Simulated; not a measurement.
# Simulated STM of W(110)-(2x1)-Si, longbridge site, part 2 of 3

Aim: Tersoff-Hamann images and vacuum spectra of W(110)-(2x1)-Si, longbridge site.

Plane-wave DFT, PBE, built-in PAW (the session's first sound run).

So far, work function, upper face (eV): step 2 (relaxation) 4.98.

### 3. Images and spectra

This step: plane-wave DFT, PBE, built-in PAW; Tersoff-Hamann images.

In the Tersoff-Hamann model the current follows the density of the states between the Fermi level and the bias, at the tip's place. That density is a faint tail, so the mesh is dense, empty bands are added and converged tightly, and narrow windows give the spectrum.

input.yaml reads:

```yaml
crystal:
  lattice:
    - [5.4732805519, 0.0, 0.0]
    - [0.9122134253, 2.5801291957, 0.0]
    - [0.0, 0.0, 25.9956672056]
  atoms:
    - { symbol: W, position: [0.0, 0.0, 0.3269775664] }
    - { symbol: W, position: [0.5, 0.0, 0.3269775664] }
    - { symbol: W, position: [0.25, 0.5, 0.4129325608] }
    - { symbol: W, position: [0.75, 0.5, 0.4129325608] }
    - { symbol: W, position: [0.0, 0.0, 0.5006788044] }
    - { symbol: W, position: [0.5, 0.0, 0.4994651907] }
    - { symbol: W, position: [0.2568255478, 0.4799706442, 0.5859221328] }
    - { symbol: W, position: [0.7431744522, 0.5200293558, 0.5859221328] }
    - { symbol: Si, position: [0.0, 0.0, 0.6599748481] }
kpoints:
  mp_grid: { grid: [12, 24, 1] }
hamiltonian:
  xc: pbe
scf:
  occupations: { method: fermi_dirac, width: 0.05 }
  convergence: { dr2_threshold: 1.0e-09 }
  n_extra_bands: 20
efield:
  axis: 3
  dipole_correction: true
  ramp_position: 0.97
  ramp_width: 0.06
output:
  band_densities:
    - { e_range: [-0.2, 0] }
    - { e_range: [-0.7, 0] }
    - { e_range: [-1.5, 0] }
    - { e_range: [0, 0.2] }
    - { e_range: [0, 0.7] }
    - { e_range: [0, 1.5] }
    - { e_range: [-2.0, -1.8] }
    - { e_range: [-1.8, -1.6] }
    - { e_range: [-1.6, -1.4] }
    - { e_range: [-1.4, -1.2] }
    - { e_range: [-1.2, -1.0] }
    - { e_range: [-1.0, -0.8] }
    - { e_range: [-0.8, -0.6] }
    - { e_range: [-0.6, -0.4] }
    - { e_range: [-0.4, -0.2] }
    - { e_range: [0.2, 0.4] }
    - { e_range: [0.4, 0.6] }
    - { e_range: [0.6, 0.8] }
    - { e_range: [0.8, 1.0] }
    - { e_range: [1.0, 1.2] }
    - { e_range: [1.2, 1.4] }
    - { e_range: [1.4, 1.6] }
    - { e_range: [1.6, 1.8] }
    - { e_range: [1.8, 2.0] }
  band_residual_tolerance: 0.0001
  dos: { projected: true, e_range: [-5, 4] }
  write_potential: true
  write_density: true
  volumetric_format: npy
```

Run with:

```bash
$ dft run input.yaml --threads 4 --pin off --max-ram 6144MiB --backend cpu --events-out ev --progress --plain --runs-dir out
```

Numbers of over 12 decimals in the logs are rounded to 6 here.

What it wrote:

```text
[...]
Crystal: 9 atoms, lattice volume = 367.105 Å³
Basis set: ecut = 420 eV, 7223 PW (Γ)
Bands: 78, of which v1, the nominal top of the filled ones, is band 58 counted from 1 (57 counted from 0)
Symmetry: 2 space group operations
[...]
k-points: 146 of 288
[...]
SCF iter   1: F=—  HF=-83709.699438 eV  |F-HF|=—  |Δ(HF+E_count)|=         —  Δρ=6.30e-3  dr2=9.27e-1  ethr=1.77e-3  p=0.028 e·Å  D=1.39e-2 V/Å  ΔV_dip=-0.36 eV  dr2_dipole=7.51e-2  V_vac-E_F(+/−)=4.62/4.98 eV  ⟨swp⟩=8.7  Hψ=54152  notcnv=0  defer=482
[...]
SCF iter  10: F=-83709.635552 eV  HF=-83709.635552 eV  |F-HF|=3.20e-10  |Δ(HF+E_count)|=   1.54e-9  Δρ=2.78e-7  dr2=9.45e-10  ethr=1.00e-12  p=-0.001 e·Å  D=-4.57e-4 V/Å  ΔV_dip=0.01 eV  dr2_dipole=1.77e-11  V_vac-E_F(+/−)=4.96/4.95 eV  ⟨swp⟩=18.8  Hψ=50442  notcnv=0
SCF 1 converged in 10 iterations: F = -83709.635552 eV  dr2 = 9.45e-10
[...]
SCF converged after 10 iterations
Free energy (F): -83709.635552 eV
[...]
Internal energy: -83709.591331 eV  (E = F + TS)
E sigma→0 (E₀):  -83709.613441 eV
Entropy (-TS):   -0.044221 eV (-4.913 meV/atom)
Fermi energy:    5.221077 eV
Dipole field:    D = -0.000461 V/Å  (p = -0.000936 e·Å, saw-weighted, corrected)
Work function:   Φ+ = 4.9585 eV   Φ− = 4.9465 eV
[...]
--- Band table (eV; the first three rows and the last of 146) ---
  k-point 0: bands = [... 54 lower, 4.4410, 4.5704, 4.6902, 5.1923, 5.8850, 6.0068, 6.1729, 6.8839, ... 16 higher]
  k-point 1: bands = [... 54 lower, 4.3734, 4.4662, 4.7127, 5.1062, 5.7291, 5.9050, 6.1703, 6.8122, ... 16 higher]
  k-point 2: bands = [... 54 lower, 4.2114, 4.2433, 4.6426, 5.0175, 5.3778, 5.4997, 6.2989, 6.4563, ... 16 higher]
  k-point 145: bands = [... 54 lower, 4.3358, 4.3553, 4.5615, 4.6826, 5.3363, 5.4215, 5.8026, 6.0582, ... 16 higher]
--- Band densities, each state counted as filled ---
  window                                       electrons  max residual (eV)  cut levels
  e_range: [-0.2, 0]                            0.958333             5.0e-6           0
  e_range: [-0.7, 0]                            3.555556             5.0e-6           0
  e_range: [-1.5, 0]                            9.819444             5.0e-6           0
  e_range: [0, 0.2]                             1.326389             4.0e-5           0
  e_range: [0, 0.7]                             4.618056             5.0e-5           0
  e_range: [0, 1.5]                            11.506944             5.0e-5           0
  e_range: [-2, -1.8]                           2.284722             3.2e-6           0
  e_range: [-1.8, -1.6]                         2.229167             3.2e-6           0
  e_range: [-1.6, -1.4]                         2.395833             3.3e-6           0
  e_range: [-1.4, -1.2]                         1.715278             3.1e-6           0
  e_range: [-1.2, -1]                           1.416667             3.3e-6           0
  e_range: [-1, -0.8]                           1.243056             2.9e-6           0
  e_range: [-0.8, -0.6]                         1.173611             3.3e-6           0
  e_range: [-0.6, -0.4]                         0.972222             3.4e-6           0
  e_range: [-0.4, -0.2]                         1.083333             3.4e-6           0
  e_range: [0.2, 0.4]                           1.194444             5.0e-5           0
  e_range: [0.4, 0.6]                           1.354167             4.8e-5           0
  e_range: [0.6, 0.8]                           1.569444             4.6e-5           0
  e_range: [0.8, 1]                             1.513889             4.6e-5           0
  e_range: [1, 1.2]                             1.958333             4.5e-5           0
  e_range: [1.2, 1.4]                           1.791667             5.0e-5           0
  e_range: [1.4, 1.6]                           1.847222             4.5e-5           0
  e_range: [1.6, 1.8]                           1.618056             3.5e-5           0
  e_range: [1.8, 2]                             1.909722             3.5e-5           0
```

Elapsed: 3 min, on 4 threads of Arm Neoverse V1, shared host; peak memory 4 GiB; 12 min of CPU time.

The column dr2 measures how far the density is from self-consistency, as an energy; F and HF (Harris–Foulkes) agree once it is small.

This step gave:

```yaml
energy_at_zero_smearing: -83709.6134 eV
work_function_upper_face: 4.958 eV
dipole_along_the_normal: -9.36e-4 e·Å
decay_constant_at_minus_0p2_v: 1.281 Å⁻¹
decay_constant_at_minus_0p7_v: 1.314 Å⁻¹
decay_constant_at_minus_1p5_v: 1.317 Å⁻¹
decay_constant_at_plus_0p2_v: 1.226 Å⁻¹
decay_constant_at_plus_0p7_v: 1.187 Å⁻¹
decay_constant_at_plus_1p5_v: 1.148 Å⁻¹
```

Tip height over the top atom over a1 and a2. Constant current at the density 3.368e-04 e/Å^3, sample bias +1.5 V.

Ten even steps from '_' (1.84 Å) to '@' (3.33 Å):
```
@@@@@@@@%%##**++--..____::==**##%%@@@@@@
@@@@@@@@%%##**++--..____::==**##%%@@@@@@
@@@@@@@@%%##**++--..____::==++##%%%%@@@@
@@@@@@@@%%##**++--..____::==++##%%%%@@@@
@@@@@@@@%%##**++--..____::==++**##%%@@@@
@@@@@@%%%%##**++--..____::==++**##%%@@@@
@@@@@@%%%%##**++--..____::==++**##%%%%@@
@@@@@@%%%%##**++--..____::==++**##%%%%@@
@@@@@@%%%%##**==--..__..::==++**##%%%%@@
@@@@%%%%####**==--..__..--==**####%%%%@@
@@@@%%%%##**++==::..__..--==**##%%%%@@@@
@@@@%%%%##**++==::____..--++**##%%%%@@@@
@@@@%%%%##**++==::____..--++**##%%%%@@@@
@@@@@@%%##**++==::____..--++**##%%%%@@@@
@@@@@@%%##**++==::____..--++**##%%@@@@@@
@@@@@@%%%%##++==::____..--++**##%%@@@@@@
@@@@@@%%%%##++==::____..--++**##%%@@@@@@
@@@@@@@@%%##**==::____..--++**##%%@@@@@@
@@@@@@@@%%##**==::____..--++**##%%@@@@@@
@@@@@@@@%%##**==--______--==**##%%@@@@@@
```
Columns: a1 from 0 to 0.95; rows upwards: a2 from 0 to 0.95.

Tip height over the top atom over a1 and a2. Constant current at the density 1.084e-05 e/Å^3, sample bias +1.5 V.

Ten even steps from '0' (4.09 Å) to '9' (4.71 Å):
```
99987653100013567899
99987653100013467899
99987653100013467899
99987653100013467899
99987653200013467899
99987653100013467899
99987653100013467899
99987653100013467889
99987643100013467889
99987643100013467899
99887643100013467899
99887643100013567899
99987643100013567899
99987643100013567899
99987643100023567899
99987643100013567899
99987643100013567899
99987643100013567899
99987653100013567899
99987653100013567899
```
Columns: a1 from 0 to 0.95; rows upwards: a2 from 0 to 0.95.

Tip height over the top atom over a1 and a2. Constant current at the density 4.806e-07 e/Å^3, sample bias -0.2 V.

Ten even steps from '_' (4.05 Å) to '@' (4.72 Å):
```
@@@@@@%%##**++--::______..--++**##%%@@@@
@@@@@@%%%%**++--::______..--==**##%%@@@@
@@@@@@%%%%**++--::______..--==**##%%@@@@
@@@@@@%%%%**++==::______..--==**##%%@@@@
@@@@@@%%##**++==::..____..--==**##%%%%@@
@@@@@@%%##**++==::..____..--==**##%%%%@@
@@@@@@%%##**++==::..____..--==**##%%%%@@
@@@@%%%%##**++--::..____..--==**##%%%%@@
@@@@%%%%##**++--::..____::--==**##%%%%@@
@@@@%%%%##**++--::..__..::--++**##%%%%@@
@@@@%%%%##**==--::____..::--++**##%%%%@@
@@@@%%%%##**==--..____..::--++**##%%%%@@
@@@@%%%%##**==--..____..::==++**##%%@@@@
@@@@%%%%##**==--..____..::==++**##%%@@@@
@@@@%%%%##**==--..____..::==++**##%%@@@@
@@@@@@%%##**==--..______::==++**%%%%@@@@
@@@@@@%%##**==--..______::--++**%%%%@@@@
@@@@@@%%##**==--..______::--++**%%%%@@@@
@@@@@@%%##**++--..______::--++**##%%@@@@
@@@@@@%%##**++--..______..--++**##%%@@@@
```
Columns: a1 from 0 to 0.95; rows upwards: a2 from 0 to 0.95.

Tip height over the top atom over a1 and a2. Constant current at the density 1.802e-04 e/Å^3, sample bias -1.5 V.

Ten even steps from '0' (2.10 Å) to '9' (3.30 Å):
```
99998764210024578899
99998764310024568899
99998765310023567899
99998765310023567899
99998765320123567889
99988765321123567889
99988765321124567888
99888765321134567888
88887764321234567888
88887654321234567888
88887654321234677888
98887654311235678889
98887654211235678899
99887653211235678899
99887653210235678999
99987653200135678999
99987653200135678999
99988654200134678999
99988754200124678999
99998764200024678999
```
Columns: a1 from 0 to 0.95; rows upwards: a2 from 0 to 0.95.

Density over a1 and a2. Constant height 4.5 Å over the top atom, sample bias +0.2 V.

Ten even steps from '_' (0.45 × 1e-6 e/Å³) to '@' (1.75 × 1e-6 e/Å³):
```
@@@@%%##++==::..__________..::==++##%%@@
@@@@%%##**==::..__________..::==++##%%@@
@@@@%%##**==--..__________..::--++**%%@@
@@@@%%##**==--..__________..::--++**%%@@
@@@@%%##++==--..__________..::--++**##%%
%%%%%%##++==::..__________..::--++**##%%
%%%%%%##++==::..__________..::--++**##%%
%%%%##**++==::..__________..::--++**##%%
%%%%##**++==::..__________..::--++**##%%
%%%%##**++--::..__________..::--++**##%%
%%%%##**++--::..__________..::==++**##%%
%%%%##**++--::..__________..::==++**##%%
%%%%##**++--::..__________..::==++##%%%%
%%%%##**++--::..__________..::==++##%%%%
@@%%##**++--::..__________..--==++##%%@@
@@@@%%**++--::..__________..--==**##%%@@
@@@@%%**++--::..__________..--==**##%%@@
@@@@%%##++==::..__________..::==**##%%@@
@@@@%%##++==::..__________..::==++##%%@@
@@@@%%##++==::..__________..::==++##%%@@
```
Columns: a1 from 0 to 0.95; rows upwards: a2 from 0 to 0.95.

The local density of states 4 A over the top atom by energy, zero at the Fermi level; values in e/(Å³ eV):

| energy (eV) | mean over the cell | over Si (atom 9) | over W (atom 7) |
| --- | --- | --- | --- |
| -1.90 | 7.0e-6 | 1.3e-5 | 6.6e-6 |
| -1.70 | 9.8e-6 | 1.8e-5 | 9.3e-6 |
| -1.50 | 8.7e-6 | 1.6e-5 | 8.1e-6 |
| -1.30 | 8.5e-6 | 1.5e-5 | 8.1e-6 |
| -1.10 | 9.3e-6 | 1.7e-5 | 8.7e-6 |
| -0.90 | 1.1e-5 | 1.9e-5 | 1.1e-5 |
| -0.70 | 9.0e-6 | 1.6e-5 | 8.4e-6 |
| -0.50 | 5.9e-6 | 1.3e-5 | 5.2e-6 |
| -0.30 | 8.0e-6 | 1.7e-5 | 7.1e-6 |
| -0.10 | 8.6e-6 | 1.8e-5 | 7.8e-6 |
| 0.10 | 1.7e-5 | 3.3e-5 | 1.6e-5 |
| 0.30 | 2.3e-5 | 4.3e-5 | 2.1e-5 |
| 0.50 | 1.8e-5 | 3.3e-5 | 1.6e-5 |
| 0.70 | 2.3e-5 | 4.5e-5 | 2.1e-5 |
| 0.90 | 2.4e-5 | 4.5e-5 | 2.2e-5 |
| 1.10 | 2.6e-5 | 4.6e-5 | 2.4e-5 |
| 1.30 | 3.0e-5 | 5.0e-5 | 2.8e-5 |
| 1.50 | 2.5e-5 | 4.3e-5 | 2.3e-5 |
| 1.70 | 2.7e-5 | 4.4e-5 | 2.5e-5 |
| 1.90 | 2.4e-5 | 4.0e-5 | 2.3e-5 |

States from -0.7 to 0 eV. Table of planar mean of the window's density by height over the top atom:

| height over the top atom (Å) | planar mean of the window's density (e/Å³) |
| --- | --- |
| 1.50 | 0.00351 |
| 1.75 | 0.00191 |
| 2.00 | 0.00101 |
| 2.25 | 5.3e-4 |
| 2.50 | 2.8e-4 |
| 2.75 | 1.4e-4 |
| 3.00 | 7.4e-5 |
| 3.25 | 3.8e-5 |
| 3.50 | 2.0e-5 |
| 3.75 | 1.0e-5 |
| 4.00 | 5.3e-6 |
| 4.25 | 2.7e-6 |
| 4.50 | 1.4e-6 |
| 4.75 | 7.4e-7 |
| 5.00 | 3.9e-7 |
| 5.25 | 2.0e-7 |
| 5.50 | 1.1e-7 |
| 5.75 | 5.7e-8 |
| 6.00 | 3.0e-8 |
| 6.25 | 1.6e-8 |
| 6.50 | 8.5e-9 |
| 6.75 | 4.6e-9 |
| 7.00 | 2.5e-9 |

Projected DOS per atom over height of the atomic layer and energy from the Fermi level. Layers: W2 W2 W2 W2 Si from below.

Ten even steps from '_' (0.18 states/eV) to '@' (1.80 states/eV), each cell a mean:
```
##%%@@%%::
%%##**++__
++++++++__
++++++++__
++++++++__
++==++++..
++------..
++::::::..
==....::..
==......::
++....::::
**::::==--
@@====##==
%%==**##--
++++**##==
##****##::
**%%%%##::
--%%%%++..
......::__
--------__
++**++--__
::++++--__
```
Columns: height of the atomic layer (Å) from 8.5 to 17.2 (not evenly spaced); rows upwards: energy from the Fermi level (eV) from -4.97 to 3.01.

Band density in the ca plane at fractional y = 0.000, with atoms of W and Si within 0.2 Å of it.

Values in units of 1e-2 Å⁻³, 8 rows by 16 columns, each cell a mean:
```
2.1 1.3 0.2 0.3 0.7 0.8 0.4 0.4 0.4 0.8 0.8 0.1 0.0 0.0 0.0 0.0
1.0 0.4 0.4 0.2 0.3 0.4 0.3 0.5 0.5 0.4 0.2 0.0 0.0 0.0 0.0 0.0
1.1 0.5 0.3 0.3 0.4 0.5 0.2 0.5 0.4 0.1 0.0 0.0 0.0 0.0 0.0 0.0
1.9 1.5 0.1 0.4 0.9 1.0 0.3 0.4 0.3 0.1 0.0 0.0 0.0 0.0 0.0 0.0
1.8 1.2 0.1 0.4 0.8 0.9 0.3 0.5 0.4 0.1 0.0 0.0 0.0 0.0 0.0 0.0
0.9 0.4 0.4 0.2 0.3 0.4 0.2 0.5 0.4 0.1 0.1 0.0 0.0 0.0 0.0 0.0
1.3 0.6 0.3 0.2 0.4 0.5 0.3 0.5 0.5 0.6 0.3 0.0 0.0 0.0 0.0 0.0
2.1 1.6 0.1 0.3 0.9 0.9 0.5 0.4 0.3 0.8 0.9 0.1 0.0 0.0 0.0 0.0
```
Columns run along c (16.0 Å, from fractional 0.32 to 0.93 of the cell), rows up along a (5.5 Å). Atoms in or near the plane, at fractional coordinates: W at (0.33, 0.00), W at (0.33, 0.50), W at (0.50, 0.00), W at (0.50, 0.50), Si at (0.66, 0.00).

Band density in the ca plane at fractional y = 0.000, with atoms of W and Si within 0.2 Å of it.

Ten steps, logarithmic in the rise over the least value, from '0' (0.00 Å⁻³) to '9' (0.11 Å⁻³), each cell a mean:
```
89996432345677776555555545787642100000000000
89986444444567776555566666786531000000000000
88765555544456655455666656665421000000000000
87655555543445554445666554443210000000000000
88765555544456655455666543221100000000000000
89986444445567765445565532110000000000000000
89996432445677776444555432100000000000000000
88997422355677776444555432100000000000000000
89986433445677776445555432100000000000000000
88875444444566665455666543211000000000000000
87655555543455555445666544332210000000000000
88655555543455555445666555554321000000000000
88875444444566765555566666776431000000000000
89986433444577776555555556787532100000000000
88997432345677776555555544788642100000000000
```
Columns run along c (16.0 Å, from fractional 0.32 to 0.93 of the cell), rows up along a (5.5 Å). Atoms in or near the plane, at fractional coordinates: W at (0.33, 0.00), W at (0.33, 0.50), W at (0.50, 0.00), W at (0.50, 0.50), Si at (0.66, 0.00).

Band density in the ca plane at fractional y = 0.000, with atoms of W and Si within 0.2 Å of it.

Ten steps, logarithmic in the rise over the least value, from '0' (0.00 Å⁻³) to '9' (0.27 Å⁻³), each cell a mean:
```
99997544455688777655556655787532100000000000
99986545555568876655566667776531000000000000
88765556654456666556666666665321000000000000
88755556654456655556766655543210000000000000
88765555555556665556776544322100000000000000
99986544555567766556666543211000000000000000
99997544455677776556666532110000000000000000
98987543455787776555666432100000000000000000
99986544455678776556666532110000000000000000
89876555555567765556776543221100000000000000
88765556654456655556776554433210000000000000
88765556654456665556666666654321000000000000
89876555555567766655666677776431000000000000
99986544455678876655566666787532000000000000
98987544445787777655556545787542100000000000
```
Columns run along c (16.0 Å, from fractional 0.32 to 0.93 of the cell), rows up along a (5.5 Å). Atoms in or near the plane, at fractional coordinates: W at (0.33, 0.00), W at (0.33, 0.50), W at (0.50, 0.00), W at (0.50, 0.50), Si at (0.66, 0.00).

By hand: a state at energy E under a flat barrier decays with κ = 0.512 √(barrier in eV) Å⁻¹. For the window at +0.2 V the mean barrier is 4.96 − (+0.10) = 4.86 eV, so κ = 1.13 Å⁻¹ for states at the zone centre; the fit gives 1.23 Å⁻¹. It is larger, as for states with momentum along the surface, which decay faster.

Over the biases and setpoints the corrugation runs from 0.53 to 1.6 Å.

(Part 2 of 3 ends here.)

[Logs are printed without paths, hosts, clocks, repeated set-up lines and the standing remarks that a program may print on its own settings, such as how far it seeks lower states.]

[Hosts, paths, dates, database ids (printed as entryN), source tags and the programs' standing remarks are cut or masked in the printed files.]
